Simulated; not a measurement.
# Se on Pt(100), bridge start, 2x2 cell: photoemission fingerprints, part 3 of 4

Wanted: core-level shifts and unfolded surface bands for Se on Pt(100), bridge start, 2x2 cell. Spin–orbit coupling is left out of the bands throughout.

DFT, PBE, plane-wave PAW, scalar-relativistic; PAW set soft_1.

So far, work function, upper face (eV): step 2 (the clean face) 5.67; step 3 (relaxation) 5.06.

## 4. Bands by layer (continued)

A(k,E), bottom over k along the path and E. Zero: Fermi level.

Ten even steps from '_' (0.05 eV⁻¹) to '@' (2.99 eV⁻¹), each cell a mean:
```
__..__..__..__________..__________..______....::____..++--::::......__
________________________..........____________..--==##--::____________
..__..__..__..____..____........______________..====::______________..
==--....__..__....__..............__________..--::::____________..--==
++++++--..............::::::----::::::::....::--::....__......::==++++
==++****==------------==**%%%%%%**++++++++++##++++------====++++**++==
**##%%%%%%==------==++####**********++==++##********++======++**%%##**
====++%%%%%%==--==**##++++++++**##++++++**==========++++++====%%++====
------==##@@@@****++==********++++******==--==::------==--==##++------
::::....--**@@@@****####**++++****##**====**--------------**++::::::::
::::::::....==%%##**++====++++++====++##%%++++++++====++**++::::::::::
__....::::....--**%%++================**######******++++==::--::....__
........::==========##**++------++**####%%%%%%########++====::........
::::::::--++**==----::::--------------======++**##******++--::::::::::
....::--==--==##**==--::::::::::::::----------::::--==++++++++--::....
======++++++++++**++--::::......::::::::::..........::--==++==++======
++++++++++++++==--==++--::......::::::::::--::::::::::::--==++++++++++
==========--::....::--====------======--::::::::::::------============
--------::........__..::--======--::......::::::::::::::::..::--------
::....__________....__......................::::::::::..________....::
__________________....________________........________________________
____________________....__________....__..____________________________
```
Columns: k along the path (Å⁻¹) from 0 to 3.82; rows upwards: E (eV) from -7.7 to 2.65.

Peaks of A(k,E) at the labelled points: for each region the eleven nearest the zero at most, each over 6 % of that point's highest, less those above the energy where the solved bands run out; weight and spread sum the levels within three half widths or 0.3 eV, so near peaks share levels. Peaks of the spectral function, the first 40 of 124 rows:

| point | weight on | E (eV) | A (1/eV) | weight near the peak | rms spread of levels (eV) |
| --- | --- | --- | --- | --- | --- |
| M | total | -6.38 | 4.156 | 3.957 | 0.209 |
| M | total | -5.96 | 4.734 | 5.962 | 0.354 |
| M | total | -5.04 | 4.559 | 4.045 | 0.236 |
| M | total | -3.76 | 2.979 | 2.067 | 0.183 |
| M | total | -3.08 | 1.08 | 0.71 | 0.352 |
| M | total | -2.14 | 3.016 | 2.643 | 0.265 |
| M | total | -1.16 | 3.146 | 3.014 | 0.327 |
| M | total | -0.26 | 5.773 | 4.777 | 0.211 |
| M | total | 0.46 | 6.366 | 5.541 | 0.28 |
| M | top | -5.36 | 1.356 | 1.214 | 0.218 |
| M | top | -4.42 | 0.55 | 0.502 | 0.363 |
| M | top | -3.76 | 0.885 | 0.668 | 0.209 |
| M | top | -3.08 | 0.375 | 0.286 | 0.362 |
| M | top | -2.12 | 0.904 | 0.873 | 0.277 |
| M | top | -1.18 | 0.498 | 0.594 | 0.375 |
| M | top | -0.32 | 1 | 0.963 | 0.252 |
| M | top | 0.68 | 1.611 | 1.106 | 0.128 |
| M | top | 2 | 0.258 | 0.23 | 0.281 |
| M | top | 2.48 | 0.328 | 0.393 | 0.328 |
| M | middle | -6.38 | 2.73 | 2.698 | 0.206 |
| M | middle | -6 | 2.799 | 3.106 | 0.251 |
| M | middle | -5.06 | 1.363 | 1.033 | 0.246 |
| M | middle | -3.76 | 1.02 | 0.691 | 0.171 |
| M | middle | -3.08 | 0.364 | 0.232 | 0.332 |
| M | middle | -2.12 | 0.936 | 0.86 | 0.283 |
| M | middle | -1.16 | 1.376 | 1.221 | 0.298 |
| M | middle | -0.22 | 2.414 | 1.733 | 0.181 |
| M | middle | 0.44 | 3.429 | 2.54 | 0.225 |
| M | bottom | -6.38 | 1.012 | 0.908 | 0.211 |
| M | bottom | -5.78 | 1.578 | 1.352 | 0.247 |
| M | bottom | -4.98 | 2.225 | 1.818 | 0.166 |
| M | bottom | -3.76 | 1.073 | 0.707 | 0.168 |
| M | bottom | -2.14 | 1.178 | 0.928 | 0.228 |
| M | bottom | -1.16 | 1.271 | 1.182 | 0.309 |
| M | bottom | -0.26 | 2.394 | 2.079 | 0.208 |
| M | bottom | 0.5 | 2.029 | 2.14 | 0.327 |
| M | bottom | 1.02 | 1.905 | 2.008 | 0.269 |
| Γ | total | -6.04 | 3.892 | 3.947 | 0.303 |
| Γ | total | -5.52 | 2.353 | 3.29 | 0.303 |
| Γ | total | -4.78 | 2.065 | 1.501 | 0.281 |

The DOS has structure finer than the step of the table below, so its rows give means over 1 eV, whole bins alone (the curve runs from -15.3 to 4.03 eV). Peaks (eV: height): total -13.4: 6.67, -3.3: 46.9, -0.1: 40.3; Pt 5d -3.3: 43.0, -0.1: 37.1; Pt 6s -6.7: 4.64, -6.1: 5.28, 2.2: 3.12, 3.9: 3.27; Se 4p -4.5: 1.66, -3.1: 0.945, 0.0: 1.27; Pt 6p* -3.3: 0.902, 2.7: 2.69, 3.2: 2.81, 3.8: 3.17.

* holds the states left over by the projection beside any projected weight of its own. The DOS by E, zero at the Fermi level; means over each step; values in states/eV/cell:

| E (eV) | total | Pt 5d | Pt 6s | Se 4p | Pt 6p* | Se 4s |
| --- | --- | --- | --- | --- | --- | --- |
| -14 | 0.185 | 0.0125 | 0.0161 | 0.00152 | 5.2e-4 | 0.154 |
| -13 | 1.82 | 0.122 | 0.156 | 0.0147 | 0.00529 | 1.51 |
| -12 | 0 | 0 | 0 | 0 | 0 | 0 |
| -11 | 0 | 0 | 0 | 0 | 0 | 0 |
| -10 | 0.00920 | 0 | 0.00905 | 9.1e-6 | 5.6e-5 | 6.1e-5 |
| -9 | 0.929 | 0.0122 | 0.902 | 0.00116 | 0.00876 | 0.00472 |
| -8 | 2.01 | 0.135 | 1.82 | 0.00864 | 0.0316 | 0.0137 |
| -7 | 5.87 | 2.37 | 3.36 | 0.0446 | 0.0741 | 0.0246 |
| -6 | 20.9 | 15.8 | 4.51 | 0.280 | 0.183 | 0.0652 |
| -5 | 25.3 | 22.3 | 2.04 | 0.624 | 0.322 | 0.0453 |
| -4 | 30.2 | 27.6 | 1.18 | 0.896 | 0.517 | 0.0345 |
| -3 | 35.7 | 32.6 | 1.54 | 0.801 | 0.718 | 0.0172 |
| -2 | 32.1 | 29.7 | 1.23 | 0.568 | 0.598 | 0.00985 |
| -1 | 32.6 | 30.3 | 1.29 | 0.461 | 0.524 | 0.00506 |
| 0 | 31.0 | 28.1 | 1.51 | 0.994 | 0.413 | 0.00353 |
| 1 | 7.61 | 4.18 | 2.14 | 0.499 | 0.778 | 0.01000 |
| 2 | 6.23 | 2.01 | 2.56 | 0.224 | 1.42 | 0.0149 |
| 3 | 6.36 | 1.28 | 2.51 | 0.155 | 2.41 | 0.0159 |

This run's widths, added to any smearing of the DOS itself: Gaussian 0.15 eV, Lorentzian 0.1 eV plus 0.08 an eV of depth. Table of intensity by binding energy, zero at the Fermi level; values in % of the maximum within 13 eV:

| binding energy (eV) | 21.2 eV | 150 eV | 1486.7 eV | 5414.7 eV | 5950 eV |
| --- | --- | --- | --- | --- | --- |
| -1 | 2.54 | 2.67 | 2.53 | 2.54 | 2.54 |
| 0 | 56.5 | 54.5 | 54.6 | 55.1 | 55.1 |
| 1 | 87.8 | 92.4 | 88.8 | 88.5 | 88.5 |
| 2 | 86.0 | 89.0 | 85.8 | 85.7 | 85.7 |
| 3 | 93.2 | 94.2 | 90.3 | 89.9 | 89.8 |
| 4 | 83.7 | 84.9 | 79.8 | 79.0 | 79.0 |
| 5 | 64.7 | 67.0 | 63.7 | 63.9 | 64.0 |
| 6 | 39.7 | 42.0 | 43.7 | 45.8 | 46.1 |
| 7 | 10.5 | 12.8 | 12.2 | 13.8 | 14.1 |
| 8 | 3.29 | 5.12 | 3.99 | 4.93 | 5.11 |
| 9 | 1.58 | 2.98 | 1.99 | 2.46 | 2.55 |
| 10 | 0.950 | 2.53 | 1.18 | 1.30 | 1.32 |
| 11 | 0.655 | 3.56 | 0.976 | 1.02 | 1.04 |
| 12 | - | 8.38 | 1.30 | 1.31 | 1.35 |
| 13 | - | 36.4 | 4.04 | 4.00 | 4.16 |
| 14 | - | 21.6 | 2.47 | 2.45 | 2.54 |
| 15 | - | 5.56 | 0.790 | 0.790 | 0.814 |

Maxima picked by a test of local sharpness, so broad peaks and shoulders can be missing; peaks within 0.45 eV of a curve's cut are left out. Valence peaks, by row:

| photon energy (eV) | binding energy (eV) | height (% of the maximum within 13 eV) | main shell | its share (%) |
| --- | --- | --- | --- | --- |
| 21.2 | 4.3 | 86.98 | Pt 5d | 74.59 |
| 21.2 | 3.25 | 100 | Pt 5d | 82.04 |
| 21.2 | 2.45 | 93.94 | Pt 5d | 83.05 |
| 21.2 | 1.15 | 88.77 | Pt 5d | 87.84 |
| 21.2 | 0.2 | 92.73 | Pt 5d | 79.06 |
| 150 | 13.35 | 46.17 | Se 4s | 97.12 |
| 150 | 4.3 | 88.88 | Pt 5d | 76.47 |
| 150 | 3.25 | 100 | Pt 5d | 83.44 |
| 150 | 2.5 | 98.69 | Pt 5d | 85.57 |
| 150 | 1.15 | 93.63 | Pt 5d | 89.56 |
| 150 | 0.35 | 90.88 | Pt 5d | 84.84 |
| 1487 | 13.35 | 5.012 | Se 4s | 83.56 |
| 1487 | 3.3 | 100 | Pt 5d | 97 |
| 1487 | 2.4 | 89.44 | Pt 5d | 97.08 |
| 1487 | 1.25 | 89.94 | Pt 5d | 97.9 |
| 1487 | 0.4 | 91.74 | Pt 5d | 97.39 |
| 5415 | 13.35 | 4.952 | Se 4s | 83.96 |
| 5415 | 3.3 | 100 | Pt 5d | 97.2 |
| 5415 | 2.4 | 87.91 | Pt 5d | 97.3 |
| 5415 | 1.25 | 89.33 | Pt 5d | 97.83 |
| 5415 | 0.4 | 92.45 | Pt 5d | 97.69 |
| 5950 | 13.35 | 5.151 | Se 4s | 84.4 |
| 5950 | 3.3 | 100 | Pt 5d | 97.03 |
| 5950 | 2.4 | 87.85 | Pt 5d | 97.14 |
| 5950 | 1.25 | 89.29 | Pt 5d | 97.68 |
| 5950 | 0.4 | 92.48 | Pt 5d | 97.56 |

The planar mean, electrostatic potential oscillates, so the rows of the table below give means over windows of 1.93 Å about each position, cut where the curve ends. Its maxima inside the range that stand out by 2 % of the span (Å: eV): 8.5: -2.28, 10.5: -2.46, 12.4: -2.82, 14.5: -2.45. Its minima: 7.4: -18.5, 9.5: -19.0, 11.4: -19.1, 13.5: -19.0, 15.4: -18.8.

From the Fermi level. The planar mean, electrostatic potential by z; means over each step:

| z (Å) | planar mean, electrostatic potential (eV) |
| --- | --- |
| 0.96 | 5.58 |
| 2.90 | 5.68 |
| 4.83 | 5.58 |
| 6.76 | -5.75 |
| 8.69 | -11.0 |
| 10.62 | -11.3 |
| 12.55 | -11.4 |
| 14.48 | -11.1 |
| 16.41 | -4.37 |
| 18.34 | 3.99 |
| 20.27 | 5.05 |
| 22.20 | 5.06 |
| 24.13 | 5.16 |

Shapes are the site's partial DOS without matrix elements, which overweights lines from ligand s bands. Table of intensity by emission energy less the core level's binding energy, zero at the Fermi level; read off at these points; values in % of the unpolarised maximum:

| emission energy less the core level's binding energy (eV) | Se K-beta valence | Se K-beta valence, E along x | Se K-beta valence, E along y | Se K-beta valence, E along z | Se L3-N1 | Pt L-beta5 |
| --- | --- | --- | --- | --- | --- | --- |
| -15.0 | 2.70 | 2.44 | 2.15 | 3.48 | 30.0 | 7.20 |
| -14.0 | 3.39 | 2.95 | 2.56 | 4.63 | 74.2 | 8.58 |
| -13.0 | 4.11 | 3.65 | 3.10 | 5.56 | 92.2 | 10.4 |
| -12.0 | 4.87 | 4.64 | 3.83 | 6.12 | 40.8 | 12.8 |
| -11.0 | 6.11 | 6.10 | 4.87 | 7.34 | 18.0 | 16.1 |
| -10.0 | 8.23 | 8.42 | 6.41 | 9.83 | 10.1 | 20.8 |
| -9.0 | 11.9 | 12.4 | 8.85 | 14.5 | 7.24 | 27.6 |
| -8.0 | 18.8 | 19.8 | 13.1 | 23.4 | 6.83 | 37.4 |
| -7.0 | 31.7 | 33.9 | 21.2 | 40.1 | 8.14 | 50.7 |
| -6.0 | 53.4 | 57.8 | 37.3 | 65.0 | 10.1 | 66.5 |
| -5.0 | 80.9 | 89.4 | 62.7 | 90.6 | 9.26 | 81.9 |
| -4.0 | 98.5 | 106 | 86.6 | 103 | 7.36 | 93.8 |
| -3.6 | 100.0 | 104 | 93.8 | 102 | 6.19 | 96.9 |
| -3.0 | 98.4 | 96.5 | 101 | 96.9 | 4.79 | 99.6 |
| -2.0 | 87.5 | 78.7 | 104 | 78.7 | 3.26 | 98.0 |
| -1.0 | 74.3 | 58.5 | 105 | 57.8 | 2.20 | 88.4 |
| 0.0 | 55.3 | 38.2 | 87.8 | 37.3 | 1.32 | 72.0 |
| 1.0 | 29.7 | 21.0 | 46.0 | 20.6 | 0.893 | 53.6 |

Sums over each group's atoms; left-over states aren't shared out by site. Site centres, by row:

| group | element | shell | occupied states | centre of occupied part (eV) | centre up to the window's top (eV) |
| --- | --- | --- | --- | --- | --- |
| adsorbate | Se | 4s | 1.889 | -12.39 | -11.99 |
| adsorbate | Se | 4p | 4.152 | -3.158 | -2.022 |
| layer 1 | Pt | 6s | 3.724 | -4.96 | -2.464 |
| layer 1 | Pt | 5d | 35.62 | -2.82 | -2.466 |
| layer 2 | Pt | 6s | 3.725 | -5.797 | -3.195 |
| layer 2 | Pt | 5d | 35.55 | -3.197 | -2.804 |
| layer 3 | Pt | 6s | 3.754 | -5.805 | -3.273 |
| layer 3 | Pt | 5d | 35.48 | -3.261 | -2.86 |
| other layers | Pt | 6s | 7.547 | -4.925 | -2.479 |
| other layers | Pt | 5d | 71.28 | -2.767 | -2.429 |

The broadened DOS, unweighted empty DOS by E, zero at the Fermi level; read off at these points:

| E (eV) | broadened DOS, unweighted empty DOS (states/eV/cell) |
| --- | --- |
| -0.93 | 3.2e-4 |
| -0.72 | 0.0141 |
| -0.53 | 0.272 |
| -0.33 | 2.35 |
| -0.12 | 9.37 |
| -0.03 | 14.3 |
| 0.07 | 18.4 |
| 0.17 | 20.4 |
| 0.38 | 17.5 |
| 0.57 | 12.1 |
| 0.78 | 9.27 |
| 0.97 | 7.90 |
| 1.18 | 6.73 |
| 1.38 | 6.05 |
| 1.57 | 5.97 |
| 1.77 | 6.05 |
| 1.98 | 6.15 |
| 2.17 | 6.38 |
| 2.48 | 6.52 |
| 2.67 | 6.50 |
| 2.88 | 6.46 |
| 3.08 | 6.46 |
| 3.27 | 6.06 |
| 3.48 | 5.35 |

Recipe: projected DOS times atomic cross section and asymmetry factor (linear light, 0° from the polarisation), occupied states only, Fermi edge at 20 K, a Lorentzian width of 0.1 eV growing by 0.08 eV per eV of binding energy, and a resolution of 0.15 eV. Each atom is damped by exp[−depth/(λ cos θ)], θ = 75° from the normal, λ from the universal curve. Curves are cut 10 eV under the photon energy, above any shell that the free atom's threshold puts out of reach, or at the lower edge of the window: 11.2 eV at 21.2 eV, 15.3 eV at 150 eV, 15.3 eV at 1486.7 eV, 15.3 eV at 5414.7 eV and 15.3 eV at 5950 eV. A star in tables and legends marks shells that hold the states left over by the projection (1.3 % of the filled ones), a stand-in for orbitals that the files don't project on. Matrix elements of the solid and inelastic losses aren't modelled, nor non-dipole terms, which matter above 3 keV.

How the area divides among the shells (%):

| shell | 21.2 eV | 150 eV | 1486.7 eV | 5414.7 eV | 5950 eV |
| --- | --- | --- | --- | --- | --- |
| Se 4s | 0.0 | 14.8 | 1.6 | 1.6 | 1.7 |
| Se 4p | 17.2 | 11.6 | 2.0 | 0.8 | 0.8 |
| Pt 6s | 0.2 | 1.7 | 1.5 | 3.4 | 3.7 |
| Pt 5d | 82.4 | 71.8 | 94.8 | 94.1 | 93.7 |

Regions along c: top from 14.4 to 21.3 Å, middle from 10.3 to 14.4 Å, bottom from 3.5 to 10.3 Å.

The largest force component on a free atom is 0.052 eV/Å, a little over the usual target of 0.03 eV/Å. At the Fermi level the DOS is 40.05 states/eV a cell, and on the broadened curves Pt 5d holds 92 % of the total there.

## 5. A slab without images along the normal

Cutting the Coulomb interaction along the normal removes the images by another route.

Input file input.yaml:

```yaml
crystal:
  lattice:
    - [5.6144278426, 0.0, 0.0]
    - [0.0, 5.6144278426, 0.0]
    - [0.0, 0.0, 24.79]
  atoms:
    - { symbol: Se, position: [0.2500183008, 0.0, 0.6982404824] }
    - { symbol: Pt, position: [-0.0134754644, 0.0, 0.6245834998] }
    - { symbol: Pt, position: [0.5135118664, 0.0, 0.6245844934] }
    - { symbol: Pt, position: [-0.0008033222, 0.5, 0.6202269547] }
    - { symbol: Pt, position: [0.5008167928, 0.5, 0.620231731] }
    - { symbol: Pt, position: [0.2500031805, 0.2489109782, 0.5419528516] }
    - { symbol: Pt, position: [0.7499986743, 0.2473469207, 0.5427633584] }
    - { symbol: Pt, position: [0.2500031805, 0.7510890218, 0.5419528516] }
    - { symbol: Pt, position: [0.7499986743, 0.7526530793, 0.5427633584] }
    - { symbol: Pt, position: [0.0, 0.0, 0.462686567] }
    - { symbol: Pt, position: [0.5, 0.0, 0.462686567] }
    - { symbol: Pt, position: [0.0, 0.5, 0.462686567] }
    - { symbol: Pt, position: [0.5, 0.5, 0.462686567] }
    - { symbol: Pt, position: [0.25, 0.25, 0.382613957] }
    - { symbol: Pt, position: [0.75, 0.25, 0.382613957] }
    - { symbol: Pt, position: [0.25, 0.75, 0.382613957] }
    - { symbol: Pt, position: [0.75, 0.75, 0.382613957] }
    - { symbol: Pt, position: [0.0, 0.0, 0.302541347] }
    - { symbol: Pt, position: [0.5, 0.0, 0.302541347] }
    - { symbol: Pt, position: [0.0, 0.5, 0.302541347] }
    - { symbol: Pt, position: [0.5, 0.5, 0.302541347] }
  periodic: [true, true, false]
kpoints:
  mp_grid: { grid: [8, 8, 1] }
scf:
  occupations: { method: fermi_dirac, width: 0.05 }
  n_extra_bands: 22
hamiltonian:
  xc: pbe
  pseudopotentials: { kind: paw, paw: { folder: soft_1 } }
output:
  forces: true
  write_potential: true
  volumetric_format: []
  dos:
    projected:
      site_lists:
        adsorbate: [0]
        layer_1: [1, 2, 3, 4]
        layer_2: [5, 6, 7, 8]
        layer_3: [9, 10, 11, 12]
        other_layers: [13, 14, 15, 16, 17, 18, 19, 20]
    de: 0.05
    e_range: [-30, 12]
    method: { smearing: { sigma: 0.15, scheme: gaussian } }
```

The run is started by

```console
> dft run input.yaml --threads 8 --pin off --max-ram 40960MiB --backend cuda --events-out ev --progress --plain --runs-dir out
```

Numbers of over 12 decimals in the logs are rounded to 6 here.

The program printed:

```text
Warning: crystal.periodic: the lattice vector that does not repeat stood 0.000° off the slab's normal, 24.790 Å along it as the deck builds it. The run solves the slab on a vector along the normal, 43.419 Å long, with every atom where it was (on the deck's vector they left 14.98 Å outside them, and the widest stretch free of ions among them is 1.99 Å). A fractional position that the run reports is one of the run's ce [...]
[...]
SCF 1 converged in 13 iterations: F = -255957.653604 eV  dr2 = 6.59e-8
[...]
SCF converged after 13 iterations
[...]
the weakly bound empty levels are not read free of the cell's end (no_gap_told)
```

The job ended after 5.9 s (1 × NVIDIA GB200 with 8 threads of Arm Neoverse V2, shared host; peak memory 2 GiB; 26 s of CPU time).

Numbers from this step:

- Fermi energy: -5.369 eV

The planar mean, electrostatic potential oscillates, so the rows of the table below give means over windows of 2.03 Å about each position, cut where the curve ends. Its maxima inside the range that stand out by 2 % of the span (Å: eV): 8.5: -2.28, 10.4: -2.64, 12.4: -2.60, 14.5: -2.49. Its minima: 7.5: -18.6, 9.6: -18.9, 11.4: -19.1, 13.5: -19.1, 15.5: -18.7.

From the Fermi level. Table of planar mean, electrostatic potential by z; means over each step:

z (Å), planar mean, electrostatic potential (eV) and a bar from the least value:
```
     1.01        5.7 ##############################
     3.04        5.7 ##############################
     5.08        5.5 ##############################
     7.11       -8.8 #####
     9.14      -11.2 
    11.17      -11.4 
    13.20      -11.4 
    15.23      -10.9 #
    17.26        2.1 ########################
    19.29        4.9 #############################
    21.32        5.1 #############################
    23.35        5.1 #############################
    25.38        5.1 #############################
    27.41        5.1 #############################
    29.44        5.1 #############################
    31.47        5.1 #############################
    33.50        5.2 #############################
    35.53        5.7 ##############################
    37.56        5.7 ##############################
    39.59        5.7 ##############################
    41.62        5.7 ##############################
```

The two runs compared:

| quantity | this run | base run | difference |
| --- | --- | --- | --- |
| work function, upper face (eV) | 5.0561 | 5.056 | 1.0e-4 |

The work function move by 0.00 eV at most against the base run, so this change doesn't matter for them.

[end of part 3 of 4]

[Logs are printed without paths, hosts, clocks, repeated set-up lines and the standing remarks that a program may print on its own settings, such as how far it seeks lower states.]

[Hosts, paths, dates, database ids (printed as entryN), source tags and the programs' standing remarks are cut or masked in the printed files.]

[Maps of the electrostatic potential energy from the program leave out the sawtooth potential of an applied field or a dipole correction, so their vacuum need not be flat; work functions include it.]
